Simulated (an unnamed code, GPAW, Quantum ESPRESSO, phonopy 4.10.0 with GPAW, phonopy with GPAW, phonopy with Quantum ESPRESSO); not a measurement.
# BaBe3 (Pm-3m): frozen phonons in the unit cell, part 2 of 2

Is this structure of BaBe3 (Pm-3m) stable at the zone centre, and do the programs agree?

Quantum ESPRESSO 7.5; DFT LDA, plane waves, GBRV ultrasoft pseudopotentials (first level; the others are named where they enter).

So far. Step 5 (From forces to phonons, Quantum ESPRESSO LDA (own cell)): The lowest optical mode at Γ is imaginary, 342i cm⁻¹. Step 6 (Displaced cells, GPAW LDA): The largest force components lie between 0.043 and 0.12 eV/Å.

The structure was built from a prototype and need not be the compound's stable phase.

### 7. Force constants by phonopy, GPAW LDA

Level of this step: DFT LDA, scalar-relativistic, plane waves, GPAW PAW setups (phonopy 4.10.0 with GPAW).

phonons.py

```python
import numpy as np
import phonopy

ph = phonopy.load('phonopy_disp.yaml', produce_fc=False, is_nac=False)
f = np.load('forces.npy')
ph.forces = f - f.mean(axis=1, keepdims=True)
ph.produce_force_constants()
ph.symmetrize_force_constants()
ph.run_qpoints([[0, 0, 0]])
print('THz', np.round(ph.qpoints.frequencies[0], 3))
ph.set_irreps([0, 0, 0], degeneracy_tolerance=0.05)
ph.show_irreps()
```

Launch:

```
$ python phonons.py
```

What it wrote:

```text
THz [-10.203 -10.203 -10.203  -0.     -0.      0.      7.516   7.516   7.516
   8.626   8.626   8.626]

-------------------------------
  Irreducible representations
-------------------------------
q-point: [0. 0. 0.]
Point group: m-3m
Point group at q-point: m-3m

Original rotation matrices:

     1         2         3         4         5         6
 --------  --------  --------  --------  --------  --------
  1  0  0  -1  0  0   0 -1  0   0  1  0  -1  0  0   1  0  0
  0  1  0   0 -1  0   1  0  0  -1  0  0   0 -1  0   0  1  0
  0  0  1   0  0 -1   0  0  1   0  0 -1   0  0  1   0  0 -1

     7         8         9        10        11        12
 --------  --------  --------  --------  --------  --------
  0  1  0   0 -1  0   1  0  0  -1  0  0   0 -1  0   0  1  0
 -1  0  0   1  0  0   0 -1  0   0  1  0  -1  0  0   1  0  0
  0  0  1   0  0 -1   0  0 -1   0  0  1   0  0 -1   0  0  1

    13        14        15        16        17        18
 --------  --------  --------  --------  --------  --------
 -1  0  0   1  0  0   0  1  0   0 -1  0   0  0  1   0  0 -1
  0  1  0   0 -1  0   1  0  0  -1  0  0   1  0  0  -1  0  0
  0  0 -1   0  0  1   0  0 -1   0  0  1   0  1  0   0 -1  0

    19        20        21        22        23        24
 --------  --------  --------  --------  --------  --------
  0  0  1   0  0 -1   0  0  1   0  0 -1   0  0  1   0  0 -1
  0 -1  0   0  1  0  -1  0  0   1  0  0   0  1  0   0 -1  0
  1  0  0  -1  0  0   0 -1  0   0  1  0  -1  0  0   1  0  0

    25        26        27        28        29        30
 --------  --------  --------  --------  --------  --------
  0  0 -1   0  0  1   0  0 -1   0  0  1   0  0 -1   0  0  1
  1  0  0  -1  0  0   0 -1  0   0  1  0  -1  0  0   1  0  0
  0 -1  0   0  1  0  -1  0  0   1  0  0   0  1  0   0 -1  0

    31        32        33        34        35        36
 --------  --------  --------  --------  --------  --------
  0  0 -1   0  0  1   0  1  0   0 -1  0   1  0  0  -1  0  0
[...]
37        38        39        40        41        42
 --------  --------  --------  --------  --------  --------
[...]
43        44        45        46        47        48
 --------  --------  --------  --------  --------  --------
[...]
Transformation matrix:

 1.000  0.000  0.000
 0.000  1.000  0.000
 0.000  0.000  1.000

Rotation matrices after transformation matrix:

     E         i        C4        S4       C4^2       sgh
 --------  --------  --------  --------  --------  --------
[...]
C4        S4       C4^2       sgh       C2        sgd
 --------  --------  --------  --------  --------  --------
[...]
C4^2       sgh       C2        sgd       C3        S6
 --------  --------  --------  --------  --------  --------
[...]
C2        sgd       C3        S6        C4        S4
 --------  --------  --------  --------  --------  --------
[...]
C3        S6        C2        sgd       C3        S6
 --------  --------  --------  --------  --------  --------
[...]
C4        S4        C3        S6        C4        S4
 --------  --------  --------  --------  --------  --------
[...]
0  1  0   0 -1  0   0  0  1   0  0 -1   0  0  1   0  0 -1
  1  0  0  -1  0  0   1  0  0  -1  0  0   0 -1  0   0  1  0

    C3        S6        C2        sgd       C3        S6
 --------  --------  --------  --------  --------  --------
  0 -1  0   0  1  0  -1  0  0   1  0  0   0 -1  0   0  1  0
  0  0  1   0  0 -1   0  0  1   0  0 -1   0  0 -1   0  0  1
 -1  0  0   1  0  0   0  1  0   0 -1  0   1  0  0  -1  0  0

    C2        sgd       C3        S6        C4        S4
 --------  --------  --------  --------  --------  --------
 -1  0  0   1  0  0   0  1  0   0 -1  0   1  0  0  -1  0  0
  0  0 -1   0  0  1   0  0 -1   0  0  1   0  0 -1   0  0  1
  0 -1  0   0  1  0  -1  0  0   1  0  0   0  1  0   0 -1  0

Character table:

  1 ( -10.203): T1u
    ( 3,   0.0) ( 3, 180.0) ( 1,   0.0) ( 1, 180.0) ( 1, 180.0) ( 1,   0.0)
    ( 1,   0.0) ( 1, 180.0) ( 1, 180.0) ( 1,   0.0) ( 1, 180.0) ( 1,   0.0)
    ( 1, 180.0) ( 1,   0.0) ( 1, 180.0) ( 1,   0.0) ( 0,   0.0) ( 0,   0.0)
    ( 1, 180.0) ( 1,   0.0) ( 0,   0.0) ( 0,   0.0) ( 1,   0.0) ( 1, 180.0)
    ( 0,   0.0) ( 0,   0.0) ( 1, 180.0) ( 1,   0.0) ( 0,   0.0) ( 0,   0.0)
    ( 1,   0.0) ( 1, 180.0) ( 0,   0.0) ( 0,   0.0) ( 1,   0.0) ( 1, 180.0)
    ( 0,   0.0) ( 0,   0.0) ( 1, 180.0) ( 1,   0.0) ( 0,   0.0) ( 0,   0.0)
    ( 1, 180.0) ( 1,   0.0) ( 0,   0.0) ( 0,   0.0) ( 1,   0.0) ( 1, 180.0)

  4 (  -0.000): T1u
    ( 3,   0.0) ( 3, 180.0) ( 1,   0.0) ( 1, 180.0) ( 1, 180.0) ( 1,   0.0)
    ( 1,   0.0) ( 1, 180.0) ( 1, 180.0) ( 1,   0.0) ( 1, 180.0) ( 1,   0.0)
    ( 1, 180.0) ( 1,   0.0) ( 1, 180.0) ( 1,   0.0) ( 0,   0.0) ( 0,   0.0)
    ( 1, 180.0) ( 1,   0.0) ( 0,   0.0) ( 0,   0.0) ( 1,   0.0) ( 1, 180.0)
    ( 0,   0.0) ( 0,   0.0) ( 1, 180.0) ( 1,   0.0) ( 0,   0.0) ( 0,   0.0)
    ( 1,   0.0) ( 1, 180.0) ( 0,   0.0) ( 0,   0.0) ( 1,   0.0) ( 1, 180.0)
    ( 0,   0.0) ( 0,   0.0) ( 1, 180.0) ( 1,   0.0) ( 0,   0.0) ( 0,   0.0)
    ( 1, 180.0) ( 1,   0.0) ( 0,   0.0) ( 0,   0.0) ( 1,   0.0) ( 1, 180.0)

  7 (   7.516): T2u
[...]
10 (   8.626): T1u
    ( 3,   0.0) ( 3, 180.0) ( 1,   0.0) ( 1, 180.0) ( 1, 180.0) ( 1,   0.0)
    ( 1,   0.0) ( 1, 180.0) ( 1, 180.0) ( 1,   0.0) ( 1, 180.0) ( 1,   0.0)
    ( 1, 180.0) ( 1,   0.0) ( 1, 180.0) ( 1,   0.0) ( 0,   0.0) ( 0,   0.0)
    ( 1, 180.0) ( 1,   0.0) ( 0,   0.0) ( 0,   0.0) ( 1,   0.0) ( 1, 180.0)
    ( 0,   0.0) ( 0,   0.0) ( 1, 180.0) ( 1,   0.0) ( 0,   0.0) ( 0,   0.0)
    ( 1,   0.0) ( 1, 180.0) ( 0,   0.0) ( 0,   0.0) ( 1,   0.0) ( 1, 180.0)
    ( 0,   0.0) ( 0,   0.0) ( 1, 180.0) ( 1,   0.0) ( 0,   0.0) ( 0,   0.0)
    ( 1, 180.0) ( 1,   0.0) ( 0,   0.0) ( 0,   0.0) ( 1,   0.0) ( 1, 180.0)
```

Worked out from the results:

```
highest optical zone-centre mode (no LO-TO term) : 287.7 cm⁻¹
lowest optical zone-centre mode                  : -340.4 cm⁻¹
```

No LO-TO term; unit eigenvectors of the mass-weighted matrix. Modes at Γ, with each element's share of the kinetic energy (negative means imaginary):

| mode | frequency (cm⁻¹) | symmetry | Ba % | Be % |
| --- | --- | --- | --- | --- |
| 1 | -340.4 | T1u | 1 | 99 |
| 2 | -340.4 | T1u | 1 | 99 |
| 3 | -340.4 | T1u | 1 | 99 |
| 4 | 0.0 | T1u | 84 | 16 |
| 5 | 0.0 | T1u | 84 | 16 |
| 6 | 0.0 | T1u | 84 | 16 |
| 7 | 250.7 | T2u | 0 | 100 |
| 8 | 250.7 | T2u | 0 | 100 |
| 9 | 250.7 | T2u | 0 | 100 |
| 10 | 287.7 | T1u | 15 | 85 |
| 11 | 287.7 | T1u | 15 | 85 |
| 12 | 287.7 | T1u | 15 | 85 |

The highest optical mode goes from 285.2 cm⁻¹ in the first level to 287.7 cm⁻¹ in the same cell.

### 8. Side by side: Quantum ESPRESSO LDA GBRV ultrasoft 45 (own cell) and GPAW LDA 650

Modes are matched by rank at each shared wavevector, so modes of unlike symmetry can be paired where their order differs.

Worked out from the results:

```yaml
root_mean_square_difference: 2.28 cm⁻¹
largest_difference: 2.75 cm⁻¹
```

Mode numbers are those of the first run; the acoustic modes at Γ are left out. Frequencies side by side, by row:

| q (reciprocal lattice) | mode | Quantum ESPRESSO LDA GBRV ultrasoft 45 (own cell) (cm⁻¹) | GPAW LDA 650 (cm⁻¹) |
| --- | --- | --- | --- |
| 0 0 0 | 1 | -341.6 | -340.4 |
| 0 0 0 | 2 | -341.6 | -340.4 |
| 0 0 0 | 3 | -341.6 | -340.4 |
| 0 0 0 | 7 | 248 | 250.7 |
| 0 0 0 | 8 | 248 | 250.7 |
| 0 0 0 | 9 | 248 | 250.7 |
| 0 0 0 | 10 | 285.2 | 287.7 |
| 0 0 0 | 11 | 285.2 | 287.7 |
| 0 0 0 | 12 | 285.2 | 287.7 |

The largest difference on the solved modes is 2.8 cm⁻¹, 0.81 % of the first level's largest frequency in size.

### 9. All levels side by side

Results are set side by side.

Optical modes at the zone centre, no LO-TO term. Levels:

```
                                            level  volume (Å³/atom)  highest (cm⁻¹)  median (cm⁻¹)  lowest optical (cm⁻¹)  imaginary modes
Quantum ESPRESSO LDA GBRV ultrasoft 45 (own cell)             19.96           285.2            248                 -341.6                3
                                     GPAW LDA 650             19.96           287.7          250.7                 -340.4                3
```

The highest mode spans 285.2 to 287.7 cm⁻¹ over the rows.

### 10. Summary of results

```yaml
space_group_after_relaxation: Pm-3m
highest_and_lowest_optical_mode_quantum_espresso_lda_gbrv_ultrasoft_45_own_cell: 285 and -342 cm⁻¹
highest_and_lowest_optical_mode_gpaw_lda_650: 288 and -340 cm⁻¹
highest_optical_zone_centre_mode_no_lo_to_term_first_level: 285.2 cm⁻¹
```

With Quantum ESPRESSO LDA the optical modes of BaBe3 at the zone centre run from 342i to 285 cm⁻¹, so the structure is a saddle point at this level. In the first level's cell, GPAW LDA 650 misses Quantum ESPRESSO LDA GBRV ultrasoft 45 by 0.67 % of its largest frequency in size (root mean square). Imaginary modes count as negative numbers here; near zero a small change of the force constants moves a frequency far, so these shares overstate differences in soft modes and another measure could rank the levels otherwise. Where modes are paired by rank, a crossing of modes can hide larger changes than these shares show. Every level has imaginary modes at the zone centre, so this structure is a saddle point. These are harmonic frequencies at zero temperature: anharmonic shifts and linewidths and thermal expansion are left out. Spin-orbit coupling is left out, which can matter for the heavy elements here. In a metal the frequencies hang on the k mesh and the smearing, most of all near Kohn anomalies. The unnamed code's run uses PAW files made for PBE under another functional. The structure is a hypothetical one, built on a prototype. The electrons are smeared by 0.1 eV in the forces, which acts like an electron temperature; in a metal or semimetal, modes can move by several per cent with it and with the k mesh.

Measured cost of this study's runs, whether or not they are used above (LDA, BaBe3, 4 atoms), on shared hosts:

| program | run | k-mesh | cutoff | supercell | hardware | wall time |
| --- | --- | --- | --- | --- | --- | --- |
| unnamed code | SCF | 4×4×4 | 420 eV | – | 4 threads of Intel Xeon at 2.50GHz (Skylake/Cascade Lake) | 1.1 s |

[Host names and launcher messages were left out of these logs when they were recorded.]

[Logs are printed without paths, hosts, clocks, repeated set-up lines and the standing remarks that a program may print on its own settings, such as how far it seeks lower states.]

[Hosts, paths, dates, database ids (printed as entryN), source tags and the programs' standing remarks are cut or masked in the printed files.]
